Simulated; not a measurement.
# SiSe2 monolayer (2H): optical mode 6 A2'' against strain, fitted and tested on a withheld row

System: SiSe2 monolayer (2H), 1 Si and 2 Se in the cell. From the study “SiSe2 monolayer (2H) under uniaxial strain along the armchair direction, normal to a, with the width clamped”.

Method: DFT PBE, scalar-relativistic, plane waves, PAW; PAW set soft_1. Settings shared by all rows: cutoff 420 eV. The width is clamped, so the contraction across the strain that a free sheet shows is left out. These are harmonic frequencies at zero temperature: anharmonic shifts, linewidths and thermal expansion are left out. The starting cell was built on a prototype and not taken from a measurement. Only the zone centre was solved, so an instability at another wavevector cannot show here.

Optical modes are counted from below at rest and tracked from member to member by their patterns, and modes that stay within 0.3 cm⁻¹ of each other stand once; imaginary frequencies occur in the series; the cell is clamped and the atoms are relaxed; all runs use 15×15×1 k points and Methfessel-Paxton smearing of 0.2 eV.

The table, with one value held back:

| strain (%) | optical mode 6 A2'' (cm⁻¹) |
| --- | --- |
| -3 | 347.08 |
| -2 | 351.54 |
| -1 | 354.38 |
| 0 | ? |
| 1 | 356.25 |
| 2 | 355.75 |
| 3 | 354.48 |
| 4 | 352.47 |
| 5 | 349.74 |

**Question.** What optical mode 6 A2'' should the row at strain = 0 % hold? Fit a suitable law to the other rows.

**Law.** A mode that keeps its pattern shifts smoothly with strain, linearly at first; a cubic holds the slope and its change. In symbols, ω = c0 + c1 x + c2 x² + c3 x³, x in %, with optical mode 6 A2'' in cm⁻¹.

**Fit.** Least squares on 8 rows gives c0 = 355.915, c1 = 0.98059, c2 = -0.57067 and c3 = 0.026025.

| strain (%) | computed | fit | computed − fit |
| --- | --- | --- | --- |
| -3 | 347.08 | 347.135 | -0.055 |
| -2 | 351.54 | 351.463 | 0.077 |
| -1 | 354.38 | 354.338 | 0.042 |
| 1 | 356.25 | 356.351 | -0.101 |
| 2 | 355.75 | 355.802 | -0.052 |
| 3 | 354.48 | 354.423 | 0.057 |
| 4 | 352.47 | 352.372 | 0.098 |
| 5 | 349.74 | 349.804 | -0.064 |

At zero strain the mode shifts by 0.981 cm⁻¹, or 0.276 %, for each percent of strain.

**Prediction.** At strain = 0 % the law predicts 355.915 cm⁻¹. The computed value is 355.86 cm⁻¹, 0.055 below the prediction (under 0.1 % of it). The row lies between fitted rows, so this is an interpolation. The miss is smaller than the rms residual of the fit, 0.071.

Measured cost of this study's runs, whether or not they are used above (PBE, SiSe2, 3 atoms, cutoff 420 eV), all on 4 threads of Arm Neoverse V1, shared host:

| run | k-mesh | runs | wall time |
| --- | --- | --- | --- |
| cell relaxation | 6×6×1 | 1 | 10 s |
| cell relaxation | 15×15×1 | 2 | 21 to 27 s each |
| DFPT phonons | 15×15×1 | 9 | 80 s to 2.2 min each |
| relaxation of atoms | 15×15×1 | 8 | 47 to 54 s each |

[Hosts, paths, dates, database ids (printed as entryN), source tags and the programs' standing remarks are cut or masked in the printed files.]
